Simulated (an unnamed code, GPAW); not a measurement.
# Work function of Si/Ag(110) at several levels

Aim: the work function of both faces of Si/Ag(110), and its spread over functionals and bases.

Main program and level: GPAW 26.7.0 and the unnamed code; unnamed-code plane waves; slab in vacuum with a dipole correction, relaxation; PAW set soft_1, in the first sound run; inputs show where later runs differ.

This is a report of a sequence of runs, with most program output left out.

### 1. The starting structure

The cell holds 6 atoms: 5 Ag and 1 Si. Cell: a = 4.090 Å, b = 2.892 Å, c = 25.529 Å, α = 90.0°, β = 90.0°, γ = 90.0°. Vacuum lies along c.

### 2. Relaxing the atoms

The atoms are relaxed first, since the surface dipole, and with it the work function, follows the positions of the outer layers. The lowest 3 atoms are held at bulk positions and keep their forces.

The input, input.yaml:

```yaml
crystal:
  lattice:
    - [4.09, 0.0, 0.0]
    - [0.0, 2.8920667351, 0.0]
    - [0.0, 0.0, 25.5286445764]
  atoms:
    - { symbol: Ag, position: [0.0, 0.0, 0.3525451566] }
    - { symbol: Ag, position: [0.5, 0.5, 0.4091887188] }
    - { symbol: Ag, position: [0.0, 0.0, 0.465832281] }
    - { symbol: Ag, position: [0.5, 0.5, 0.5224758433] }
    - { symbol: Ag, position: [0.0, 0.0, 0.5791194055] }
    - { symbol: Si, position: [0.5, 0.0, 0.6474548434] }
kpoints:
  mp_grid: { grid: [8, 11, 1] }
hamiltonian:
  xc: pbe
  pseudopotentials: { kind: paw, paw: { folder: soft_1 } }
scf:
  occupations: { method: fermi_dirac, width: 0.1 }
efield:
  axis: 3
  dipole_correction: true
  ramp_width: 0.05
relax:
  f_tol: 0.02
  max_steps: 60
  constraints: [{ sites: [0, 1, 2] }]
output:
  write_potential: true
  write_density: true
  volumetric_format: npy
```

Run with:

```
dft run input.yaml --threads 4 --pin off --max-ram 8192MiB --backend cpu --events-out ev --progress --plain --runs-dir out
```

Run time: 61 s. Hardware: 4 threads of Arm Neoverse V1, shared host; peak memory 0.86 GiB.

Relaxation path:

```csv
step,energy less that of the first step (eV),largest force component (eV/Å)
1,0.0000,0.8356
2,-0.1729,0.2247
3,-0.1819,0.0501
4,-0.1824,0.0264
5,-0.1828,0.0019
```

Forces are held to the 4 operations that the run works with; a distortion that breaks them can't arise in this run.

The atoms that moved most (Å):

```csv
atom,dx,dy,dz,length
Si6,0.000,0.000,-0.268,0.268
Ag4,0.000,0.000,0.089,0.089
Ag5,0.000,0.000,0.088,0.088
```

The relaxed structure:

```cif
data_structure
_symmetry_space_group_name_H-M 'P 1'
_symmetry_Int_Tables_number 1
_cell_length_a 4.0900
_cell_length_b 2.8921
_cell_length_c 25.5286
_cell_angle_alpha 90.000
_cell_angle_beta 90.000
_cell_angle_gamma 90.000
_cell_volume 301.97
loop_
_atom_site_label
_atom_site_type_symbol
_atom_site_fract_x
_atom_site_fract_y
_atom_site_fract_z
_atom_site_occupancy
Ag1 Ag 0.00000 0.00000 0.35255 1
Ag2 Ag 0.50000 0.50000 0.40919 1
Ag3 Ag 0.00000 0.00000 0.46583 1
Ag4 Ag 0.50000 0.50000 0.52598 1
Ag5 Ag 0.00000 0.00000 0.58258 1
Si6 Si 0.50000 0.00000 0.63694 1
```

This step gave:

```
free energy             : -38586.8447 eV
smearing term TS        : 0.06195 eV
symmetry operations     : 4
upper work function     : 4.646 eV
lower work function     : 4.078 eV
dipole along the normal : -0.03711 e·Å
dipole field            : -0.02224 V/Å
vacuum level above      : 7.129 eV
vacuum level below      : 6.561 eV
```

Electrostatic potential energy of an electron (with the applied field's), less the Fermi level, planar mean against z:

```csv
z (Å),"electrostatic potential energy of an electron (with the applied field's), less the Fermi level, planar mean (eV)"
0,4.36
1,4.08
2,4.08
3,4.08
4,4.08
5,4.08
6,4.07
7,3.92
8,1.82
9,-4.94
10,-5.62
11,-5.81
12,-5.32
13,-5.21
14,-5.96
15,-5.84
16,-5.91
17,0.0190
18,4.32
19,4.62
20,4.64
21,4.65
22,4.65
23,4.65
24,4.65
25,4.60
```

The valence density, planar mean oscillates, so the rows of the table below give means over windows of 1.42 Å about each position, cut where the curve ends. Its maxima inside the range that stand out by 2 % of the span (Å: e/Å³): 9.1: 1.63, 10.5: 1.67, 11.9: 1.68, 13.5: 1.67, 14.9: 1.69. Its minima: 9.8: 0.587, 11.2: 0.572, 12.6: 0.480, 14.2: 0.574.

Table of valence density, planar mean by z; means over each step:

```csv
z (Å),"valence density, planar mean (e/Å³)"
4.97,5.6e-5
6.39,0.00194
7.81,0.139
9.23,1.09
10.65,1.12
12.07,1.09
13.49,1.11
14.91,1.10
16.33,0.205
17.75,0.0376
19.17,9.7e-4
20.59,2.0e-5
```

The relaxation lowered the energy of the cell by 0.183 eV.

### 3. The slab's potential

The work function is the vacuum plateau of the electrostatic potential less the Fermi level; a dipole layer lets the two faces have plateaus of their own.

This step: GPAW, PAW setups; slab in vacuum (GPAW 26.7.0).

The input, run.py:

```python
import json
import numpy as np
from ase import Atoms
from gpaw import GPAW, PW

slab = Atoms(
    ['Ag', 'Ag', 'Ag', 'Ag', 'Ag', 'Si'],
    positions=[
        [0.00000, 0.00000, 9.00000],
        [2.04500, 1.44603, 10.44603],
        [0.00000, 0.00000, 11.89207],
        [2.04500, 1.44603, 13.42759],
        [0.00000, 0.00000, 14.87249],
        [2.04500, 0.00000, 16.26015]],
    cell=[[4.09, 0.0, 0.0], [0.0, 2.89207, 0.0], [0.0, 0.0, 25.52864]],
    pbc=[True, True, False])

slab.calc = GPAW(mode=PW(400), xc='PBE', kpts={'size': (8, 11, 1), 'gamma': True},
                 occupations={'name': 'fermi-dirac', 'width': 0.1}, nbands='200%',
                 convergence={'density': 1e-05}, maxiter=200,
                 poissonsolver={'dipolelayer': 'xy'},
                 symmetry={'tolerance': 1e-3}, txt='slab.txt')
result = {}
energy = slab.get_potential_energy()
fermi = slab.calc.get_fermi_level()
v = slab.calc.get_electrostatic_potential().mean((0, 1)) - fermi
n = slab.calc.get_pseudo_density().mean((0, 1))
L = slab.cell[2, 2]
z = np.arange(len(v)) * L / len(v)
low, high = slab.positions[:, 2].min(), slab.positions[:, 2].max()
below, above = np.interp([low - 6.8, high + 6.8], z, v)
slopes = [np.interp(x, z, np.gradient(v, z)) for x in (low - 6.8, high + 6.8)]
eps = np.array([[slab.calc.get_eigenvalues(k, s) for k in range(len(slab.calc.get_ibz_k_points()))]
                for s in range(slab.calc.get_number_of_spins())]) - fermi
top, bottom = eps[eps < 0].max(), eps[eps > 0].min()
dipole = slab.get_dipole_moment()[2]
print(f'energy {energy:.4f} eV, Fermi level {fermi:.4f} eV, dipole {dipole:.5f} e A')
print(f'potential 6.8 A off the faces, from the Fermi level: lower {below:.4f} eV, upper {above:.4f} eV')
print(f'slope of the potential there: lower {slopes[0]:.5f}, upper {slopes[1]:.5f} eV/A')
print(f'nearest levels on the mesh: {top:.4f} and {bottom:.4f} eV')
print('magnetic moment', round(slab.get_magnetic_moment(), 3))
result.update(energy=energy, fermi=fermi, dipole=dipole, below=below, above=above, slopes=slopes, edges=[top, bottom],
              z=z.tolist(), v=v.tolist(), n=n.tolist(), positions=slab.positions.tolist(),
              forces=slab.get_forces(apply_constraint=False).tolist(), moments=slab.get_magnetic_moments().tolist())
json.dump(result, open('result.json', 'w'))
```

Run with:

```
OMP_NUM_THREADS=1 OPENBLAS_NUM_THREADS=1 python run.py
```

Numbers from this step:

| Item | Value |
| --- | --- |
| dipole along the normal | -0.03652 e·Å |
| levels nearest the Fermi level on the mesh | -0.01028, 0.007735 eV from the Fermi level |
| upper work function | 4.647 eV |
| lower work function | 4.089 eV |

The electrostatic potential energy of an electron (without an applied field's), less the Fermi level, planar mean oscillates, so the rows of the table below give means over windows of 1.49 Å about each position, cut where the curve ends. Its maxima inside the range that stand out by 2 % of the span (Å: eV): 9.7: -4.60, 11.2: -4.74, 12.7: -3.64, 14.1: -4.91, 15.6: -5.21. Its minima: 9.0: -11.4, 10.4: -11.9, 11.9: -11.8, 13.4: -11.9, 14.9: -12.3, 16.3: -9.70.

The electrostatic potential energy of an electron (without an applied field's), less the Fermi level, planar mean by z; means over each step:

```csv
z (Å),"electrostatic potential energy of an electron (without an applied field's), less the Fermi level, planar mean (eV)"
0.74,4.12
2.23,4.09
3.72,4.09
5.21,4.09
6.70,3.96
8.19,-1.42
9.68,-8.15
11.17,-8.35
12.66,-7.46
14.15,-8.53
15.64,-8.13
17.13,-0.0417
18.62,4.54
20.11,4.65
21.60,4.65
23.09,4.65
24.58,4.64
```

The pseudo valence density, planar mean oscillates, so the rows of the table below give means over windows of 1.49 Å about each position, cut where the curve ends. Its maxima inside the range that stand out by 2 % of the span (Å: e/Å³): 8.9: 1.57, 10.4: 1.63, 11.9: 1.62, 13.4: 1.62, 14.9: 1.63. Its minima: 9.8: 0.503, 11.3: 0.523, 12.8: 0.451, 14.3: 0.524.

Pseudo valence density, planar mean against z; means over each step:

z (Å), pseudo valence density, planar mean (e/Å³) and a bar:
```
     5.21       0.00 
     6.70       0.00 
     8.19       0.42 ############
     9.68       1.00 ##############################
    11.17       1.01 ##############################
    12.66       0.92 ###########################
    14.15       1.01 ##############################
    15.64       0.57 #################
    17.13       0.10 ###
    18.62       0.00 
    20.11       0.00
```

Force by atom:

```csv
atom,x (eV/Å),y (eV/Å),z (eV/Å),size
Ag1,0.000,0.000,0.071,0.071
Ag2,0.000,0.000,-0.199,0.199
Ag3,0.000,0.000,0.129,0.129
Ag4,0.000,0.000,-0.002,0.002
Ag5,0.000,0.000,-0.018,0.018
Si6,0.000,0.000,0.018,0.018
```

The potential is flat to 7.2e-5 eV/Å where it is read, so the vacuum is wide enough. The geometry is the other program's minimum; here the largest force on a free atom is 0.018 eV/Å.

### 4. Self-consistent run: xc = "vdW-DF2"

The same geometry under vdW-DF2, to see how far the functional moves the levels against the vacuum (the van der Waals functionals take revPBE setups).

Changes to run.py since step 3:

```diff
@@ -17,3 +17,3 @@
 
-slab.calc = GPAW(mode=PW(400), xc='PBE', kpts={'size': (8, 11, 1), 'gamma': True},
+slab.calc = GPAW(mode=PW(400), xc='vdW-DF2', kpts={'size': (8, 11, 1), 'gamma': True},
                  occupations={'name': 'fermi-dirac', 'width': 0.1}, nbands='200%',
```

This step gave:

```yaml
dipole_along_the_normal: -0.02124 e·Å
levels_nearest_the_fermi_level_on_the_mesh: -0.01255, 0.03914 eV from the Fermi level
upper_work_function: 4.840 eV
lower_work_function: 4.515 eV
```

The electrostatic potential energy of an electron (without an applied field's), less the Fermi level, planar mean oscillates, so the rows of the table below give means over windows of 1.49 Å about each position, cut where the curve ends. Its maxima inside the range that stand out by 2 % of the span (Å: eV): 9.7: -4.82, 11.2: -5.02, 12.7: -3.92, 14.1: -5.17, 15.6: -5.34. Its minima: 9.0: -11.5, 10.4: -12.2, 11.9: -12.1, 13.4: -12.2, 14.9: -12.5, 16.3: -9.73.

The electrostatic potential energy of an electron (without an applied field's), less the Fermi level, planar mean by z; means over each step:

z (Å), electrostatic potential energy of an electron (without an applied field's), less the Fermi level, planar mean (eV) and a bar from the least value:
```
     0.74        4.5 #############################
     2.23        4.5 #############################
     3.72        4.5 #############################
     5.21        4.5 #############################
     6.70        4.3 #############################
     8.19       -1.3 #################
     9.68       -8.3 #
    11.17       -8.6 
    12.66       -7.7 ##
    14.15       -8.8 
    15.64       -8.3 #
    17.13        0.0 ###################
    18.62        4.7 ##############################
    20.11        4.8 ##############################
    21.60        4.8 ##############################
    23.09        4.8 ##############################
    24.58        4.8 ##############################
```

The pseudo valence density, planar mean oscillates, so the rows of the table below give means over windows of 1.49 Å about each position, cut where the curve ends. Its maxima inside the range that stand out by 2 % of the span (Å: e/Å³): 8.9: 1.57, 10.4: 1.63, 11.9: 1.62, 13.4: 1.62, 14.9: 1.63. Its minima: 9.8: 0.502, 11.3: 0.523, 12.8: 0.451, 14.3: 0.523.

The pseudo valence density, planar mean by z; means over each step:

z (Å), pseudo valence density, planar mean (e/Å³) and a bar:
```
     5.21       0.00 
     6.70       0.01 
     8.19       0.42 #############
     9.68       1.00 ##############################
    11.17       1.01 ##############################
    12.66       0.92 ###########################
    14.15       1.01 ##############################
    15.64       0.57 #################
    17.13       0.10 ###
    18.62       0.00 
    20.11       0.00
```

Force by atom:

```csv
atom,x (eV/Å),y (eV/Å),z (eV/Å),size
Ag1,0.000,0.000,-0.707,0.707
Ag2,0.000,0.000,-0.408,0.408
Ag3,0.000,0.000,0.200,0.200
Ag4,0.000,0.000,-0.069,0.069
Ag5,0.000,0.000,0.163,0.163
Si6,0.000,0.000,0.828,0.828
```

The upper face's work function is 4.840 eV, against 4.647 eV in the first plane-wave PBE run at this geometry.

### 5. Self-consistent run: xc = "LDA"

The same geometry under LDA, to see how far the functional moves the levels against the vacuum.

Changes to run.py since step 4:

```diff
@@ -17,3 +17,3 @@
 
-slab.calc = GPAW(mode=PW(400), xc='vdW-DF2', kpts={'size': (8, 11, 1), 'gamma': True},
+slab.calc = GPAW(mode=PW(400), xc='LDA', kpts={'size': (8, 11, 1), 'gamma': True},
                  occupations={'name': 'fermi-dirac', 'width': 0.1}, nbands='200%',
```

Numbers from this step:

```yaml
dipole_along_the_normal: -0.02024 e·Å
levels_nearest_the_fermi_level_on_the_mesh: -0.002270, 0.01111 eV from the Fermi level
upper_work_function: 4.812 eV
lower_work_function: 4.504 eV
```

The electrostatic potential energy of an electron (without an applied field's), less the Fermi level, planar mean oscillates, so the rows of the table below give means over windows of 1.49 Å about each position, cut where the curve ends. Its maxima inside the range that stand out by 2 % of the span (Å: eV): 9.7: -4.14, 11.2: -4.28, 12.7: -3.18, 14.1: -4.48, 15.6: -4.90. Its minima: 9.0: -11.0, 10.4: -11.5, 11.9: -11.4, 13.4: -11.5, 14.9: -12.0, 16.3: -9.44.

Table of electrostatic potential energy of an electron (without an applied field's), less the Fermi level, planar mean by z; means over each step:

```csv
z (Å),"electrostatic potential energy of an electron (without an applied field's), less the Fermi level, planar mean (eV)"
0.74,4.52
2.23,4.50
3.72,4.50
5.21,4.50
6.70,4.38
8.19,-0.994
9.68,-7.72
11.17,-7.92
12.66,-7.04
14.15,-8.15
15.64,-7.84
17.13,0.136
18.62,4.70
20.11,4.81
21.60,4.81
23.09,4.81
24.58,4.81
```

The upper face's work function is 4.812 eV, against 4.647 eV in the first plane-wave PBE run at this geometry.

### 6. OptPBE vdW: xc = "optPBE-vdW"

The same geometry under optPBE-vdW, to see how far the functional moves the levels against the vacuum (the van der Waals functionals take revPBE setups).

Changes to run.py since step 5:

```diff
@@ -17,3 +17,3 @@
 
-slab.calc = GPAW(mode=PW(400), xc='LDA', kpts={'size': (8, 11, 1), 'gamma': True},
+slab.calc = GPAW(mode=PW(400), xc='optPBE-vdW', kpts={'size': (8, 11, 1), 'gamma': True},
                  occupations={'name': 'fermi-dirac', 'width': 0.1}, nbands='200%',
```

Numbers from this step:

| Property | Result |
| --- | --- |
| dipole along the normal | -0.03424 e·Å |
| levels nearest the Fermi level on the mesh | -1.45e-5, 0.005846 eV from the Fermi level |
| upper work function | 4.792 eV |
| lower work function | 4.269 eV |

The upper face's work function is 4.792 eV, against 4.647 eV in the first plane-wave PBE run at this geometry.

### 7. Real-space grid: mode = "fd"

A real-space grid is a second complete basis, so it checks the plane-wave result.

Changes to run.py since step 6:

```diff
@@ -3,3 +3,3 @@
 from ase import Atoms
-from gpaw import GPAW, PW
+from gpaw import GPAW
 
@@ -17,3 +17,3 @@
 
-slab.calc = GPAW(mode=PW(400), xc='optPBE-vdW', kpts={'size': (8, 11, 1), 'gamma': True},
+slab.calc = GPAW(mode='fd', h=0.18, xc='PBE', kpts={'size': (8, 11, 1), 'gamma': True},
                  occupations={'name': 'fermi-dirac', 'width': 0.1}, nbands='200%',
```

This step gave:

```yaml
dipole_along_the_normal: -0.03666 e·Å
levels_nearest_the_fermi_level_on_the_mesh: -0.01021, 0.007670 eV from the Fermi level
upper_work_function: 4.647 eV
lower_work_function: 4.086 eV
```

The electrostatic potential energy of an electron (without an applied field's), less the Fermi level, planar mean oscillates, so the rows of the table below give means over windows of 1.46 Å about each position, cut where the curve ends. Its maxima inside the range that stand out by 2 % of the span (Å: eV): 9.8: -4.59, 11.2: -4.80, 12.7: -3.64, 14.1: -4.91, 15.6: -5.21. Its minima: 9.0: -11.4, 10.5: -11.9, 11.9: -11.8, 13.4: -11.9, 14.9: -12.3, 16.2: -9.76.

The electrostatic potential energy of an electron (without an applied field's), less the Fermi level, planar mean by z; means over each step:

```csv
z (Å),"electrostatic potential energy of an electron (without an applied field's), less the Fermi level, planar mean (eV)"
0.73,4.09
2.19,4.09
3.65,4.09
5.11,4.08
6.57,4.00
8.03,0.192
9.49,-7.96
10.95,-8.27
12.41,-7.48
13.87,-8.35
15.33,-8.52
16.79,-3.12
18.25,4.35
19.71,4.64
21.17,4.65
22.63,4.65
24.09,4.65
```

The upper face's work function is 4.647 eV, against 4.647 eV in the first plane-wave PBE run at this geometry.

### 8. Atomic orbitals: mode = "lcao"

Atom-centred orbitals end a few angstrom from the surface, which tests how much the density's tail matters.

Changes to run.py since step 7:

```diff
@@ -17,4 +17,4 @@
 
-slab.calc = GPAW(mode='fd', h=0.18, xc='PBE', kpts={'size': (8, 11, 1), 'gamma': True},
-                 occupations={'name': 'fermi-dirac', 'width': 0.1}, nbands='200%',
+slab.calc = GPAW(mode='lcao', basis='dzp', h=0.18, xc='PBE', kpts={'size': (8, 11, 1), 'gamma': True},
+                 occupations={'name': 'fermi-dirac', 'width': 0.1}, nbands='120%',
                  convergence={'density': 1e-05}, maxiter=200,
```

This step gave:

```yaml
dipole_along_the_normal: -0.04021 e·Å
levels_nearest_the_fermi_level_on_the_mesh: -0.002793, 0.003102 eV from the Fermi level
upper_work_function: 4.660 eV
lower_work_function: 4.045 eV
```

The electrostatic potential energy of an electron (without an applied field's), less the Fermi level, planar mean oscillates, so the rows of the table below give means over windows of 1.46 Å about each position, cut where the curve ends. Its maxima inside the range that stand out by 2 % of the span (Å: eV): 9.8: -4.58, 11.2: -4.79, 12.7: -3.61, 14.1: -4.88, 15.6: -5.23. Its minima: 9.0: -11.5, 10.5: -12.0, 11.9: -11.8, 13.4: -11.9, 14.9: -12.3, 16.2: -9.78.

Electrostatic potential energy of an electron (without an applied field's), less the Fermi level, planar mean against z; means over each step:

```csv
z (Å),"electrostatic potential energy of an electron (without an applied field's), less the Fermi level, planar mean (eV)"
0.73,4.05
2.19,4.04
3.65,4.04
5.11,4.04
6.57,3.95
8.03,0.163
9.49,-7.98
10.95,-8.30
12.41,-7.50
13.87,-8.36
15.33,-8.55
16.79,-3.12
18.25,4.38
19.71,4.66
21.17,4.66
22.63,4.66
24.09,4.66
```

The upper face's work function is 4.660 eV, against 4.647 eV in the first plane-wave PBE run at this geometry.

### 9. Result by level

The series side by side:

```csv
no.,run,upper work function (eV),lower work function (eV)
1,pw,4.647,4.089
2,vdW DF2,4.840,4.515
3,LDA,4.812,4.504
4,optPBE vdW,4.792,4.269
5,fd,4.647,4.086
6,lcao,4.660,4.045
```

(Continued in part 2 of 2.)

[Logs are printed without paths, hosts, clocks, repeated set-up lines and the standing remarks that a program may print on its own settings, such as how far it seeks lower states.]

[Hosts, paths, dates, database ids (printed as entryN), source tags and the programs' standing remarks are cut or masked in the printed files.]
